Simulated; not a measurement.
# Simulated STM of Au(110)-(2x1)-Li, hollow site, part 3 of 3

What would an STM show on Au(110)-(2x1)-Li, hollow site at several biases?

Plane-wave DFT, PBE, built-in PAW (the session's first sound run).

So far, work function, upper face (eV): step 2 (relaxing the slab) 3.28; step 3 (band densities for the images) 3.27.

**4. The same run with other settings**

Level of this step: plane-wave DFT, PBE, built-in PAW; Tersoff-Hamann images.

A run with a changed input: it repeats the earlier run that gave the images with kpoints.mp_grid.grid from [14, 10, 1] to [4, 3, 1]; its output block differs too.

The input, input.yaml:

```yaml
crystal:
  lattice:
    - [4.08, 0.0, 0.0]
    - [0.0, 5.7699913345, 0.0]
    - [0.0, 0.0, 23.7729788718]
  atoms:
    - { symbol: Au, position: [0.0, 0.0, 0.3575487971] }
    - { symbol: Au, position: [0.0, 0.5, 0.3575487971] }
    - { symbol: Au, position: [0.5, 0.25, 0.4182268401] }
    - { symbol: Au, position: [0.5, 0.75, 0.4182268401] }
    - { symbol: Au, position: [0.0, -0.0024553763, 0.4833968459] }
    - { symbol: Au, position: [0.0, 0.5024553763, 0.4833968459] }
    - { symbol: Au, position: [0.5, 0.25, 0.5463138849] }
    - { symbol: Au, position: [0.5, 0.75, 0.5516290552] }
    - { symbol: Au, position: [0.0, 0.0019584225, 0.6116819044] }
    - { symbol: Au, position: [0.0, 0.4980415775, 0.6116819044] }
    - { symbol: Li, position: [0.5, 0.25, 0.6593157013] }
kpoints:
  mp_grid: { grid: [4, 3, 1] }
hamiltonian:
  xc: pbe
scf:
  occupations: { method: fermi_dirac, width: 0.05 }
  convergence: { dr2_threshold: 1.0e-09 }
  n_extra_bands: 23
efield:
  axis: 3
  dipole_correction: true
  ramp_position: 0.97
  ramp_width: 0.06
output:
  band_densities: [{ e_range: [-1.0, 0] }, { e_range: [0, 1.0] }]
  write_potential: true
  write_density: true
  volumetric_format: npy
```

Launch:

```bash
> dft run input.yaml --threads 4 --pin off --max-ram 6144MiB --backend cpu --events-out ev --progress --plain --runs-dir out
```

Numbers of over 12 decimals in the logs are rounded to 6 here.

Output:

```text
[...]
Crystal: 11 atoms, lattice volume = 559.653 Å³
Basis set: ecut = 420 eV, 10941 PW (Γ)
Bands: 120, of which v1, the nominal top of the filled ones, is band 97 counted from 1 (96 counted from 0)
Symmetry: 4 space group operations
[...]
k-points: 6 of 12
[...]
SCF iter   1: F=—  HF=-131696.494104 eV  |F-HF|=—  |Δ(HF+E_count)|=         —  Δρ=2.75e-3  dr2=3.37e-1  ethr=1.77e-3  p=0.201 e·Å  D=6.49e-2 V/Å  ΔV_dip=-1.54 eV  dr2_dipole=1.26e-2  V_vac-E_F(+/−)=2.90/4.44 eV  ⟨swp⟩=7.0  Hψ=2990  notcnv=0  defer=33
[...]
SCF iter  11: F=-131696.478510 eV  HF=-131696.478510 eV  |F-HF|=1.28e-9  |Δ(HF+E_count)|=   8.24e-9  Δρ=2.47e-7  dr2=5.17e-10  ethr=1.00e-12  p=0.212 e·Å  D=6.84e-2 V/Å  ΔV_dip=-1.63 eV  dr2_dipole=5.35e-11  V_vac-E_F(+/−)=3.20/4.83 eV  ⟨swp⟩=17.5  Hψ=3190  notcnv=0
SCF 1 converged in 11 iterations: F = -131696.478510 eV  dr2 = 5.17e-10
[...]
SCF converged after 11 iterations
Free energy (F): -131696.478510 eV
[...]
Internal energy: -131696.445714 eV  (E = F + TS)
E sigma→0 (E₀):  -131696.462112 eV
Entropy (-TS):   -0.032796 eV (-2.981 meV/atom)
Fermi energy:    3.609812 eV
Dipole field:    D = 0.068398 V/Å  (p = 0.211545 e·Å, saw-weighted, corrected)
Work function:   Φ+ = 3.2019 eV   Φ− = 4.8280 eV
[...]
--- Band table (eV; the first three rows and the last of 6) ---
  k-point 0: bands = [... 93 lower, 1.8219, 3.3266, 3.5625, 3.6186, 4.0724, 4.1593, 4.9759, 5.5022, ... 19 higher]
  k-point 1: bands = [... 93 lower, 1.7483, 1.8079, 1.8993, 2.8372, 3.9157, 5.2963, 6.0746, 6.7344, ... 19 higher]
  k-point 2: bands = [... 93 lower, 1.7754, 3.0223, 3.6183, 3.7912, 3.8131, 4.8927, 4.9326, 5.0625, ... 19 higher]
  k-point 5: bands = [... 93 lower, 2.2826, 2.4836, 2.7383, 3.0608, 3.4995, 4.0059, 4.3506, 4.9183, ... 19 higher]
--- Band densities, each state counted as filled ---
  window                                       electrons  max residual (eV)  cut levels
  e_range: [-1, 0]                              2.333333             2.3e-6           0
  e_range: [0, 1]                               4.833333             5.8e-5           0
```

It took 17 s on 4 threads of Arm Neoverse V1, shared host; peak memory 1.6 GiB.

| quantity | this run | earlier run | difference |
| --- | --- | --- | --- |
| work function, upper face (eV) | 3.202 | 3.271 | -0.069 |
| work function, lower face (eV) | 4.828 | 4.919 | -0.091 |
| dipole along the normal (e·Å) | 0.2115 | 0.2143 | -0.0028 |
| decay constant at -1 V (Å⁻¹) | 0.9669 | 0.9843 | -0.017 |
| corrugation at -1 V, setpoint from 3.5 Å (Å) | 0.4310 | 0.4192 | 0.012 |
| decay constant at +1 V (Å⁻¹) | 0.9090 | 0.9052 | 0.0039 |
| corrugation at +1 V, setpoint from 3.5 Å (Å) | 0.4807 | 0.5170 | -0.036 |

What moves beyond 0.01 in its unit (for the dipole 0.5 % and 5e-5 e·Å, for corrugations under 0.1 Å a tenth of their size): work function, lower face (-0.0905 eV), work function, upper face (-0.0692 eV), corrugation at +1 V, setpoint from 3.5 Å (-0.0363 Å), dipole along the normal (-0.00278 e·Å) and decay constant at -1 V (-0.0174 Å⁻¹), among others.

The change shows in the results, which are not taken further.

**5. Varying the input**

Another changed input: it repeats the earlier run that gave the images with efield.dipole_correction from true to false and efield.amplitude to 0.1; its output block differs too.

Changes to input.yaml since step 4:

```diff
@@ -18,3 +18,3 @@
 kpoints:
-  mp_grid: { grid: [4, 3, 1] }
+  mp_grid: { grid: [14, 10, 1] }
 hamiltonian:
@@ -27,5 +27,6 @@
   axis: 3
-  dipole_correction: true
+  dipole_correction: false
   ramp_position: 0.97
   ramp_width: 0.06
+  amplitude: 0.1
 output:
```

Output:

```text
[...]
Crystal: 11 atoms, lattice volume = 559.653 Å³
Basis set: ecut = 420 eV, 10941 PW (Γ)
Bands: 120, of which v1, the nominal top of the filled ones, is band 97 counted from 1 (96 counted from 0)
Symmetry: 4 space group operations
[...]
k-points: 48 of 140
[...]
SCF iter   1: F=—  HF=-131696.985296 eV  |F-HF|=—  |Δ(HF+E_count)|=         —  Δρ=6.18e-3  dr2=7.58e0  ethr=1.77e-3  p=0.201 e·Å  V_vac-E_F(+/−)=4.82/2.78 eV  ⟨swp⟩=6.9  Hψ=23435  notcnv=0  defer=344
[...]
SCF iter  11: F=-131696.593579 eV  HF=-131696.593579 eV  |F-HF|=1.16e-10  |Δ(HF+E_count)|=   2.74e-9  Δρ=1.63e-7  dr2=3.79e-10  ethr=1.00e-12  p=0.551 e·Å  V_vac-E_F(+/−)=4.93/3.13 eV  ⟨swp⟩=4.0  Hψ=13758  notcnv=0
SCF 1 converged in 11 iterations: F = -131696.593579 eV  dr2 = 3.79e-10
[...]
SCF converged after 11 iterations
Free energy (F): -131696.593579 eV
[...]
Internal energy: -131696.564135 eV  (E = F + TS)
E sigma→0 (E₀):  -131696.578857 eV
Entropy (-TS):   -0.029444 eV (-2.677 meV/atom)
Fermi energy:    3.502128 eV
Dipole field:    D = 0.178060 V/Å  (p = 0.550712 e·Å, saw-weighted)
Work function:   not extracted (applied field tilts the vacuum); planar V_es + V_field profile in the machine report
[...]
--- Band table (eV; the first three rows and the last of 48) ---
  k-point 0: bands = [... 93 lower, 1.8456, 3.3304, 3.5847, 3.6619, 4.1097, 4.1825, 4.9784, 5.6151, ... 19 higher]
  k-point 1: bands = [... 93 lower, 1.7905, 2.7963, 3.1018, 3.3957, 4.3513, 4.5708, 5.3161, 5.6633, ... 19 higher]
  k-point 2: bands = [... 93 lower, 1.7861, 2.0487, 2.2160, 3.5547, 3.6377, 5.4938, 5.7613, 6.0720, ... 19 higher]
  k-point 47: bands = [... 93 lower, 2.2096, 2.2781, 2.8440, 2.9653, 3.6616, 3.6922, 4.3108, 4.5639, ... 19 higher]
--- Band densities, each state counted as filled ---
  window                                       electrons  max residual (eV)  cut levels
  e_range: [-1, 0]                              3.128571             2.8e-6           0
  e_range: [0, 1]                               3.885714             2.0e-4           0
```

Run time: 2.6 min. Hardware: 4 threads; peak memory 3.7 GiB; 10 min of CPU time.

```csv
quantity,this run,earlier run,difference
dipole along the normal (e·Å),0.5507,0.2143,0.34
decay constant at -1 V (Å⁻¹),1.132,0.9843,0.15
"corrugation at -1 V, setpoint from 3.5 Å (Å)",0.3881,0.4192,-0.031
decay constant at +1 V (Å⁻¹),1.057,0.9052,0.15
"corrugation at +1 V, setpoint from 3.5 Å (Å)",0.4572,0.5170,-0.060
```

The applied field differs between the two, so the dipoles differ in any case.

With the dipole correction off, the periodic images add a field of their own to the typed one.

Besides the dipole, what moves beyond 0.01 in its unit (for the dipole 0.5 % and 5e-5 e·Å, for corrugations under 0.1 Å a tenth of their size): decay constant at +1 V (+0.151 Å⁻¹), decay constant at -1 V (+0.148 Å⁻¹), corrugation at +1 V, setpoint from 3.5 Å (-0.0598 Å) and corrugation at -1 V, setpoint from 3.5 Å (-0.0312 Å).

These numbers are not those of the isolated slab.

**6. What came out**

```json
{
 "work function": "3.27 eV",
 "filled states, sample bias -0.3 V, setpoint the mean density at 3.5 Å": "corrugation 0.44 Å, highest 1.4 Å off the nearest upper atom (Au)",
 "filled states, sample bias -1 V, setpoint the mean density at 3.5 Å": "corrugation 0.42 Å, highest 1.4 Å off the nearest upper atom (Au)",
 "filled states, sample bias -2 V, setpoint the mean density at 3.5 Å": "corrugation 0.39 Å, highest 1.4 Å off the nearest upper atom (Au)",
 "empty states, sample bias +0.3 V, setpoint the mean density at 3.5 Å": "corrugation 0.38 Å, highest 1.4 Å off the nearest upper atom (Au)",
 "empty states, sample bias +1 V, setpoint the mean density at 3.5 Å": "corrugation 0.52 Å, highest 1.4 Å off the nearest upper atom (Au)",
 "empty states, sample bias +2 V, setpoint the mean density at 3.5 Å": "corrugation 0.54 Å, highest 1.4 Å off the nearest upper atom (Au)"
}
```

In words: The bright spots lie over a site between the upper atoms in the filled states and over a site between the upper atoms in the empty states, with corrugations from 0.38 to 0.54 Å. Between 3 and 5 Å the density falls as exp(−2κz) with κ from 0.74 to 1.03 Å⁻¹, so the current drops by a factor of 4.4 to 7.9 per ångström. The Tersoff-Hamann model takes an s-wave tip and leaves out forces between tip and sample. The in-plane cell was held at the value typed in, not relaxed. Spin-orbit coupling is left out, which matters for the bands of elements this heavy.

[Logs are printed without paths, hosts, clocks, repeated set-up lines and the standing remarks that a program may print on its own settings, such as how far it seeks lower states.]

[Hosts, paths, dates, database ids (printed as entryN), source tags and the programs' standing remarks are cut or masked in the printed files.]
